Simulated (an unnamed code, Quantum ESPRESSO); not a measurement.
# Be(0001), 4 layers, one monolayer of Co on top sites: vacuum level and surface dipole, part 3 of 5

Aim: the work function of each face of Be(0001), 4 layers, one monolayer of Co on top sites, and how it moves with functional, pseudopotentials and boundary condition.

Quantum ESPRESSO 7.5; plane-wave DFT, PBE, GBRV ultrasoft pseudopotentials; geometry and cross-check by the unnamed code with PAW datasets.

So far. Step 4 (Electrostatic potential): The vacuum is flat to 0.1 meV/Å, so its level is well defined. Inside the slab the curve depends on the local part of the pseudopotentials; only the vacuum level has a meaning of its own. Step 5 (Planar and running averages): Where the running mean is not flat inside, average.x's window, rounded to the grid, doesn't match the spacings there.

### Step 6. Valence density

plot_num = 0 writes the valence density.

rho.in

```
&inputpp
  prefix = 'scf'
  outdir = './out'
  filplot = 'rho.dat'
  plot_num = 0
/
```

On the command line:

```
$ OMP_NUM_THREADS=1 mpirun -n 2 pp.x -in rho.in > rho.out
```

The log of the run:

```text
[banner, memory and clock lines left out]
Program POST-PROC v.7.5 starts

          URL

     ./out/scf.save/

     IMPORTANT: XC functional enforced from input :
     Exchange-correlation= PBE
                           (   1   4   3   4   0   0   0)
     Any further DFT definition will be discarded
     Please, verify this is what you really want

     Check: negative core charge=   -0.000011

     negative rho (up, down):  7.985E-05 0.000E+00

     Adding external electric field

     Computed dipole along edir(3) :
        Dipole               -0.0074 Ry au,         -0.0187 Debye
        Dipole field         -0.0001 Ry au,

        Potential amp.        0.0110 Ry
        Total length         44.2335 bohr

     Calling punch_plot, plot_num =   0
     Writing data to file  rho.dat
     Message from routine chdens:
     namelist plot not found or invalid, exiting
```

Numbers from this step:

```
electrons by integration : 33.00 e
```

The valence density, planar mean oscillates, so the rows of the table below give means over windows of 1.81 Å about each position, cut where the curve ends. Its maxima inside the range that stand out by 2 % of the span (Å: e/Å³): 8.4: 1.32, 10.0: 1.33, 11.9: 1.37, 13.7: 1.37, 15.7: 4.85. Its minima: 9.1: 0.246, 10.9: 0.254, 12.6: 0.259, 14.3: 0.233.

Mean over planes. The valence density, planar mean by z; means over each step:

z (Å), valence density, planar mean (e/Å³) and a bar:
```
     4.52       0.00 
     6.33       0.02 
     8.14       0.45 #######
     9.95       0.49 ########
    11.76       0.49 ########
    13.57       0.48 #######
    15.38       1.95 ##############################
    17.20       0.14 ##
    19.00       0.00 
    20.81       0.00
```

Valence density in the ca plane at fractional y = 0.000, with atoms of Be and Co within 0.2 Å of it. It is the smooth field of the valence electrons, not physical close to the nuclei.

Values in e/Å³, 5 rows by 16 columns, each cell a mean:
```
 0  0  0  3  0  0  1  2  3 12  0  0  0  0  0  0
 0  0  0  0  0  0  0  0  0  1  0  0  0  0  0  0
 0  0  0  0  0  0  0  0  0  0  0  0  0  0  0  0
 0  0  0  0  0  0  0  0  1  4  0  0  0  0  0  0
 0  0  0  9  0  0  1  8  5 22  0  0  0  0  0  0
```
Columns run along c (16.0 Å, from fractional 0.27 to 0.93 of the cell), rows up along a (2.3 Å). Atoms in or near the plane, at fractional coordinates: Be at (0.41, 0.00), Be at (0.56, 0.00), Co at (0.65, 0.00).

The density integrates to 33.000 electrons, as the 33 of the input ask.

### Step 7. Projections on atomic orbitals

Projections on atomic orbitals tell which layers and orbitals hold the states near the zero of energy.

pdos.in

```
&projwfc
  prefix = 'scf'
  outdir = './out'
  filpdos = 'pdos'
  Emin = -7.055
  Emax = 4.945
  DeltaE = 0.1
  ngauss = 0
  degauss = 0.01
/
```

On the command line:

```
$ OMP_NUM_THREADS=1 mpirun -n 2 projwfc.x -in pdos.in > pdos.out
```

The log of the run:

```text
[banner, memory and clock lines left out]
Program PROJWFC v.7.5 starts

          URL

     ./out/scf.save/

     IMPORTANT: XC functional enforced from input :
     Exchange-correlation= PBE
                           (   1   4   3   4   0   0   0)
     Any further DFT definition will be discarded
     Please, verify this is what you really want

     Check: negative core charge=   -0.000011

     negative rho (up, down):  7.985E-05 0.000E+00

     Adding external electric field

     Computed dipole along edir(3) :
        Dipole               -0.0074 Ry au,         -0.0187 Debye
        Dipole field         -0.0001 Ry au,

        Potential amp.        0.0110 Ry
        Total length         44.2335 bohr

     Gaussian broadening (read from input): ngauss,degauss=   0    0.010000

     Calling projwave ....

  Problem Sizes
  natomwfc =           33
  nbnd     =           21
  nkstot   =           74
  npwx     =         1676
  nkb      =           74

     Atomic states used for projection
     (read from pseudopotential files):

     state #   1: atom   1 (Be ), wfc  1 (l=0 m= 1)
     state #   2: atom   1 (Be ), wfc  2 (l=0 m= 1)
     state #   3: atom   1 (Be ), wfc  3 (l=1 m= 1)
     state #   4: atom   1 (Be ), wfc  3 (l=1 m= 2)
     state #   5: atom   1 (Be ), wfc  3 (l=1 m= 3)
     state #   6: atom   2 (Be ), wfc  1 (l=0 m= 1)
     state #   7: atom   2 (Be ), wfc  2 (l=0 m= 1)
     state #   8: atom   2 (Be ), wfc  3 (l=1 m= 1)
     state #   9: atom   2 (Be ), wfc  3 (l=1 m= 2)
     state #  10: atom   2 (Be ), wfc  3 (l=1 m= 3)
     state #  11: atom   3 (Be ), wfc  1 (l=0 m= 1)
     state #  12: atom   3 (Be ), wfc  2 (l=0 m= 1)
     state #  13: atom   3 (Be ), wfc  3 (l=1 m= 1)
     state #  14: atom   3 (Be ), wfc  3 (l=1 m= 2)
     state #  15: atom   3 (Be ), wfc  3 (l=1 m= 3)
     state #  16: atom   4 (Be ), wfc  1 (l=0 m= 1)
     state #  17: atom   4 (Be ), wfc  2 (l=0 m= 1)
     state #  18: atom   4 (Be ), wfc  3 (l=1 m= 1)
     state #  19: atom   4 (Be ), wfc  3 (l=1 m= 2)
     state #  20: atom   4 (Be ), wfc  3 (l=1 m= 3)
     state #  21: atom   5 (Co ), wfc  1 (l=0 m= 1)
     state #  22: atom   5 (Co ), wfc  2 (l=1 m= 1)
     state #  23: atom   5 (Co ), wfc  2 (l=1 m= 2)
     state #  24: atom   5 (Co ), wfc  2 (l=1 m= 3)
     state #  25: atom   5 (Co ), wfc  3 (l=2 m= 1)
     state #  26: atom   5 (Co ), wfc  3 (l=2 m= 2)
     state #  27: atom   5 (Co ), wfc  3 (l=2 m= 3)
     state #  28: atom   5 (Co ), wfc  3 (l=2 m= 4)
     state #  29: atom   5 (Co ), wfc  3 (l=2 m= 5)
     state #  30: atom   5 (Co ), wfc  4 (l=0 m= 1)
     state #  31: atom   5 (Co ), wfc  5 (l=1 m= 1)
     state #  32: atom   5 (Co ), wfc  5 (l=1 m= 2)
     state #  33: atom   5 (Co ), wfc  5 (l=1 m= 3)

[... projections of each state ...]
Lowdin Charges:

     Atom #   1: total charge =   3.9744, s =  2.4010,
     Atom #   1: total charge =   3.9744, p =  1.5734, pz=  0.4105, px=  0.5814, py=  0.5814,
     Atom #   1: total charge =   3.9744, d =  0.0000, dz2=  0.0000, dxz=  0.0000, dyz=  0.0000, dx2-y2=  0.0000, dxy=  0.0000,
     Atom #   2: total charge =   4.0000, s =  2.3320,
     Atom #   2: total charge =   4.0000, p =  1.6680, pz=  0.5652, px=  0.5514, py=  0.5514,
     Atom #   2: total charge =   4.0000, d =  0.0000, dz2=  0.0000, dxz=  0.0000, dyz=  0.0000, dx2-y2=  0.0000, dxy=  0.0000,
     Atom #   3: total charge =   4.0091, s =  2.3265,
     Atom #   3: total charge =   4.0091, p =  1.6826, pz=  0.5942, px=  0.5442, py=  0.5442,
     Atom #   3: total charge =   4.0091, d =  0.0000, dz2=  0.0000, dxz=  0.0000, dyz=  0.0000, dx2-y2=  0.0000, dxy=  0.0000,
     Atom #   4: total charge =   3.9458, s =  2.3424,
     Atom #   4: total charge =   3.9458, p =  1.6034, pz=  0.5572, px=  0.5231, py=  0.5231,
     Atom #   4: total charge =   3.9458, d =  0.0000, dz2=  0.0000, dxz=  0.0000, dyz=  0.0000, dx2-y2=  0.0000, dxy=  0.0000,
     Atom #   5: total charge =  17.0065, s =  2.3742,
     Atom #   5: total charge =  17.0065, p =  6.9516, pz=  2.2675, px=  2.3421, py=  2.3421,
     Atom #   5: total charge =  17.0065, d =  7.6808, dz2=  1.6922, dxz=  1.5389, dyz=  1.5389, dx2-y2=  1.4554, dxy=  1.4554,
     Spilling Parameter:   0.0019
```

Read from the output:

| Quantity | Value |
| --- | --- |
| spilling of the projection | 0.0019 |

Projected DOS an atom over height of the atomic layer and energy from the Fermi level. Columns are the atomic layers from the bottom up.

Ten even steps from '0' (0.03 states/eV) to '9' (2.95 states/eV), each cell a mean:
```
00001
00001
00005
00007
00007
10008
10009
10009
10006
00003
00005
00014
01014
00002
00000
00010
00000
00000
00000
00000
00000
00000
```
Columns: height of the atomic layer (Å) from 8.3 to 15.7 (not evenly spaced); rows upwards: energy from the Fermi level (eV) from -8.00 to 1.50.

The atomic orbitals miss 0.2 % of the occupied states; for empty states the projections can miss much more.

### Step 8. Ground state: open boundaries by the effective screening medium

Open boundaries by another road: assume_isolated = 'esm' with bc1, the slab centred on z = 0.

esm.in

```
&control
  prefix = 'esm'
  outdir = './out'
  pseudo_dir = './pseudo'
  calculation = 'scf'
  tprnfor = .true.
/
&system
  ibrav = 0
  nat = 5
  ntyp = 2
  ecutwfc = 40
  ecutrho = 200
  occupations = 'smearing'
  smearing = 'mv'
  degauss = 0.02
  assume_isolated = 'esm'
  esm_bc = 'bc1'
/
&electrons
  conv_thr = 1e-07
  mixing_beta = 0.4
  electron_maxstep = 120
  mixing_mode = 'local-TF'
/
ATOMIC_SPECIES
  Be  9.0122  be_pbe_v1.4.uspp.F.UPF
  Co  58.9332  co_pbe_v1.2.uspp.F.UPF
CELL_PARAMETERS angstrom
  2.29000000001942 0.00000000000000 0.00000000000000
  1.14500000000971 1.98319817468318 0.00000000000000
  0.00000000000000 0.00000000000000 24.38264500000000
ATOMIC_POSITIONS crystal
  Be  0.666666666667 0.666666666667 -0.152512356859
  Be  0.000000000000 0.000000000000 -0.078926615859
  Be  0.666666666667 0.666666666667 -0.005893062273
  Be  -0.000000000000 0.000000000000 0.066894302145
  Co  -0.000000000000 0.000000000000 0.152512356859
K_POINTS automatic
  12 12 1 0 0 0
```

On the command line:

```
$ OMP_NUM_THREADS=1 mpirun -n 2 pw.x -nk 2 -in esm.in > esm.out
```

The log of the run:

```text
[banner, memory and clock lines left out]
Program PWSCF v.7.5 starts
[citation notice left out]

[...]
Message from routine setup:
[...]
bravais-lattice index     =            0
     lattice parameter (alat)  =       4.3275  a.u.
     unit-cell volume          =     747.2725 (a.u.)^3
     number of atoms/cell      =            5
     number of atomic types    =            2
     number of electrons       =        33.00
     number of Kohn-Sham states=           21
     kinetic-energy cutoff     =      40.0000  Ry
     charge density cutoff     =     200.0000  Ry
     scf convergence threshold =      1.0E-07
     mixing beta               =       0.4000
     number of iterations used =            8  local-TF  mixing
     Exchange-correlation= SLA  PW   PBE  PBE
                           (   1   4   3   4   0   0   0)

     Effective Screening Medium Method
     Boundary Conditions: Vacuum-Slab-Vacuum
     total charge in unit cell        =   0.0000
     grid points for fit at edges     =        4

[...]
PseudoPot. # 1 for Be read from file:
     ./pseudo/be_pbe_v1.4.uspp.F.UPF
     Pseudo is Ultrasoft, Zval =  4.0
     Generated by new atomic code, or converted to UPF format
     Using radial grid of  769 points,  6 beta functions with:
                l(1) =   0
                l(2) =   0
                l(3) =   0
                l(4) =   1
                l(5) =   1
                l(6) =   2
     Q(r) pseudized with 10 coefficients,  rinner =    1.000   1.000   1.000
                                                       1.000   1.000

     PseudoPot. # 2 for Co read from file:
     ./pseudo/co_pbe_v1.2.uspp.F.UPF
     Pseudo is Ultrasoft + core correction, Zval = 17.0
     Generated by new atomic code, or converted to UPF format
     Using radial grid of  863 points,  6 beta functions with:
                l(1) =   0
                l(2) =   0
                l(3) =   1
                l(4) =   1
                l(5) =   2
                l(6) =   2
     Q(r) pseudized with  8 coefficients,  rinner =    1.200   1.200   1.200
                                                       1.200   1.200

     atomic species   valence    mass     pseudopotential
     Be                4.00     9.01220     Be( 1.00)
     Co               17.00    58.93320     Co( 1.00)

      6 Sym. Ops. (no inversion) found

[...]
number of k points=    19  Marzari-Vanderbilt smearing, width (Ry)=  0.0200
[...]
Dense  grid:    35667 G-vectors     FFT dimensions: (  20,  20, 216)

     Smooth grid:    25427 G-vectors     FFT dimensions: (  18,  18, 192)

     Check: negative core charge=   -0.000011

     Initial potential from superposition of free atoms

     starting charge      31.9994, renormalised to      33.0000

     negative rho (up, down):  1.038E-04 0.000E+00
     Starting wfcs are   33 randomized atomic wfcs

     Self-consistent Calculation

     iteration #  1     ecut=    40.00 Ry     beta= 0.40
     Davidson diagonalization with overlap
     c_bands:  3 eigenvalues not converged
     c_bands:  3 eigenvalues not converged
     c_bands:  1 eigenvalues not converged
     c_bands:  5 eigenvalues not converged
     c_bands:  5 eigenvalues not converged
     c_bands:  4 eigenvalues not converged
     c_bands:  4 eigenvalues not converged
     c_bands:  4 eigenvalues not converged
     ethr =  1.00E-02,  avg # of iterations = 22.3
     Minimization algorithm failed to find Fermi energy: reverting to bisection
     Possible cause: smearing is larger than the electronic band-gap.

     negative rho (up, down):  1.851E-01 0.000E+00

     total energy              =    -412.02191376 Ry
     estimated scf accuracy    <     269.96553606 Ry

     iteration #  2     ecut=    40.00 Ry     beta= 0.40
[...]
c_bands:  1 eigenvalues not converged
     c_bands:  1 eigenvalues not converged
[...]
negative rho (up, down):  1.408E-01 0.000E+00

[...]
total energy              =    -418.04385147 Ry
     estimated scf accuracy    <     174.46303401 Ry

     iteration #  3     ecut=    40.00 Ry     beta= 0.40
[...]
negative rho (up, down):  9.896E-01 0.000E+00

[...]
total energy              =    -393.71735957 Ry
     estimated scf accuracy    <     159.54488185 Ry

     iteration #  4     ecut=    40.00 Ry     beta= 0.40
[...]
c_bands:  1 eigenvalues not converged
     c_bands:  3 eigenvalues not converged
     c_bands:  5 eigenvalues not converged
     c_bands:  4 eigenvalues not converged
     c_bands:  2 eigenvalues not converged
     c_bands:  4 eigenvalues not converged
     c_bands:  5 eigenvalues not converged
     c_bands:  4 eigenvalues not converged
     c_bands:  3 eigenvalues not converged
[...]
negative rho (up, down):  4.458E-01 0.000E+00

[...]
total energy              =    -367.38952639 Ry
     estimated scf accuracy    <     357.48761641 Ry

     iteration #  5     ecut=    40.00 Ry     beta= 0.40
[...]
c_bands:  4 eigenvalues not converged
     c_bands:  5 eigenvalues not converged
     c_bands:  3 eigenvalues not converged
     c_bands:  3 eigenvalues not converged
     c_bands:  5 eigenvalues not converged
     c_bands:  5 eigenvalues not converged
     c_bands:  5 eigenvalues not converged
     c_bands:  1 eigenvalues not converged
[...]
negative rho (up, down):  3.993E-01 0.000E+00

[...]
total energy              =    -432.06081150 Ry
     estimated scf accuracy    <    1074.48548065 Ry

     iteration #  6     ecut=    40.00 Ry     beta= 0.40
[...]
negative rho (up, down):  4.609E-01 0.000E+00

[...]
total energy              =    -368.82761124 Ry
     estimated scf accuracy    <     856.63977629 Ry

[...]
iteration # 77     ecut=    40.00 Ry     beta= 0.40
[...]
negative rho (up, down):  1.248E-04 0.000E+00

[...]
total energy              =    -411.34108170 Ry
     estimated scf accuracy    <       0.00000195 Ry

     iteration # 78     ecut=    40.00 Ry     beta= 0.40
[...]
negative rho (up, down):  8.495E-05 0.000E+00

[...]
total energy              =    -411.34107398 Ry
     estimated scf accuracy    <       0.00000230 Ry

     iteration # 79     ecut=    40.00 Ry     beta= 0.40
[...]
negative rho (up, down):  7.864E-05 0.000E+00

[...]
total energy              =    -411.34101720 Ry
     estimated scf accuracy    <       0.00000036 Ry

     iteration # 80     ecut=    40.00 Ry     beta= 0.40
[...]
negative rho (up, down):  7.968E-05 0.000E+00

[...]
End of self-consistent calculation

          k = 0.0000 0.0000 0.0000 (  3291 PWs)   bands (ev):

  -104.8593-104.8189-104.6450-104.6184-100.1595 -63.2683 -63.2683 -63.1630
   -15.6896 -14.4422 -12.9284 -11.4067  -9.2450  -7.8413  -6.9579  -6.9579
    -6.2291  -4.9869  -4.9869  -1.8437  -0.7332

          k = 0.0000 0.0962 0.0000 (  3259 PWs)   bands (ev):

  -104.8582-104.8181-104.6440-104.6176-100.1525 -63.3076 -63.2775 -63.1573
   -15.4922 -14.2383 -12.6925 -11.1575  -9.0829  -7.6221  -7.0823  -6.7992
    -6.3598  -5.0232  -4.8057  -1.6877  -0.4809

[...]
the Fermi energy is    -5.3138 ev

!    total energy              =    -411.34103203 Ry
     estimated scf accuracy    <       0.00000002 Ry
     smearing contrib. (-TS)   =      -0.00037019 Ry
     internal energy E=F+TS    =    -411.34066184 Ry

     The total energy is F=E-TS. E is the sum of the following terms:
     one-electron contribution =    4643.94394508 Ry
     hartree contribution      =   -2346.18812974 Ry
     xc contribution           =     -52.90456371 Ry
     ewald contribution        =   -2656.19191346 Ry

     convergence has been achieved in  80 iterations

     negative rho (up, down):  7.968E-05 0.000E+00

     Forces acting on atoms (cartesian axes, Ry/au):

     atom    1 type  1   force =    -0.00000000   -0.00000000   -0.00268156
     atom    2 type  1   force =     0.00000000    0.00000000    0.00284902
     atom    3 type  1   force =     0.00000000    0.00000000   -0.00098332
     atom    4 type  1   force =     0.00000000    0.00000000    0.00085929
     atom    5 type  2   force =     0.00000000    0.00000000   -0.00000180

     Total force =     0.004125     Total SCF correction =     0.000477
     SCF correction compared to forces is large: reduce conv_thr to get better values

[...]
```

This step gave:

| Property | Result |
| --- | --- |
| free energy | -5596.5799 eV |
| Fermi energy | -5.314 eV |
| vacuum line at the lower end of the cell, over the Fermi level | 5.237 eV |
| vacuum line at the upper end of the cell, over the Fermi level | 5.390 eV |

The potential energy, planar mean oscillates, so the rows of the table below give means over windows of 1.81 Å about each position, cut where the curve ends. Its maxima inside the range that stand out by 2 % of the span (Å: eV): -2.8: -1.17, -1.0: -1.50, 0.8: -1.64, 2.6: 0.337. Its minima: -3.7: -7.23, -1.9: -7.64, -0.1: -7.90, 1.6: -7.96, 3.7: -32.5.

Electrostatic potential energy of an electron; zero at the Fermi level. Potential energy, planar mean against z; means over each step:

```tsv
z (Å)	potential energy, planar mean (eV)
-11.29	5.24
-9.47	5.24
-7.66	5.23
-5.85	4.88
-4.04	-3.55
-2.23	-4.95
-0.42	-5.21
1.39	-5.15
3.20	-13.8
5.01	0.602
6.82	5.35
8.63	5.39
10.44	5.39
```

The vacuum levels are read from the outermost 0.7 Å of the cell on either side.

The run needed 80 iterations to bring the estimated error under 1e-07 Ry; the largest force on any atom, held or free, is 0.07 eV/Å.

The upper level is 5.390 eV against 5.392 eV from the periodic run.

(Part 3 of 5 ends here.)

[Logs are printed without paths, hosts, clocks, repeated set-up lines and the standing remarks that a program may print on its own settings, such as how far it seeks lower states.]

[Hosts, paths, dates, database ids (printed as entryN), source tags and the programs' standing remarks are cut or masked in the printed files.]

[Maps of the electrostatic potential energy from the unnamed code leave out the sawtooth potential of an applied field or a dipole correction, so their vacuum need not be flat; planar profiles and work functions include it.]
